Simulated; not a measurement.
Consider GaS (GaSe type monolayer).

The cell holds 4 atoms: 2 Ga and 2 S. Cell: a = 3.592 Å, b = 3.592 Å, c = 32.500 Å, α = 90.0°, β = 90.0°, γ = 120.0°. Vacuum lies along c.

```
Ga S
1.0
     3.59210    0.00000    0.00000
    -1.79605    3.11085    0.00000
     0.00000    0.00000   32.50000
Ga S
2 2
Direct
  0.33333 0.66667 0.53770
  0.33333 0.66667 0.46230
  0.66667 0.33333 0.57133
  0.66667 0.33333 0.42867
```

The structure was relaxed with PBE-D3(BJ). The runs that relaxed it are not among those shown.

Gaps computed with an electronic-structure code without a self-energy: PBE 2.54 eV and PBE+SOC 2.54 eV.

Q: Estimate the G0W0@PBE gap with 6×6×1 mesh, 482 empty bands, screening to 70 eV, PAW set soft_1 files.

About 3.85 eV: on its mesh the run moves the gap from 2.54 eV by +1.31 eV. Bands and cutoff are finite, so the gap is not at the basis limit. The miss can reach some tenths of an eV and take either sign; the mesh is an error of its own. The mesh in the plane is coarse for a sheet; gap and any exciton binding can still move on denser ones. The many-body steps are scalar-relativistic: spin-orbit coupling is not in them.

Wall times of the underlying runs (GaS, 4 atoms, k-mesh 6×6×1, cutoff 420 eV), all on 1 × NVIDIA H100 80GB HBM3 (shared by up to 6 runs) with 3 threads of AMD EPYC 7R13 (Zen 3), shared host:

| run | level | empty bands | screening cutoff | frequencies | wall time |
| --- | --- | --- | --- | --- | --- |
| SCF and bands | PBE | – | – | – | 6.7 s |
| G0W0 | PBE | 482 | 70 eV | contour deformation | 43 s |
| SCF and bands | PBE, spin-orbit | – | – | – | 9.5 s |

[Paths, hosts, dates, memory and timing lines, banners, echoed tables and standing remarks are left out of the program output.]

[Logs are printed without paths, hosts, clocks, repeated set-up lines and the standing remarks that a program may print on its own settings, such as how far it seeks lower states.]

[Runs of the session that timed out or met a known fault of the program may be left out.]

[Cells called generated may have been cut or substituted from an entry of the Crystallography Open Database or the Materials Project.]

[Hosts, paths, dates, database ids (printed as entryN), source tags and the programs' standing remarks are cut or masked in the printed files.]
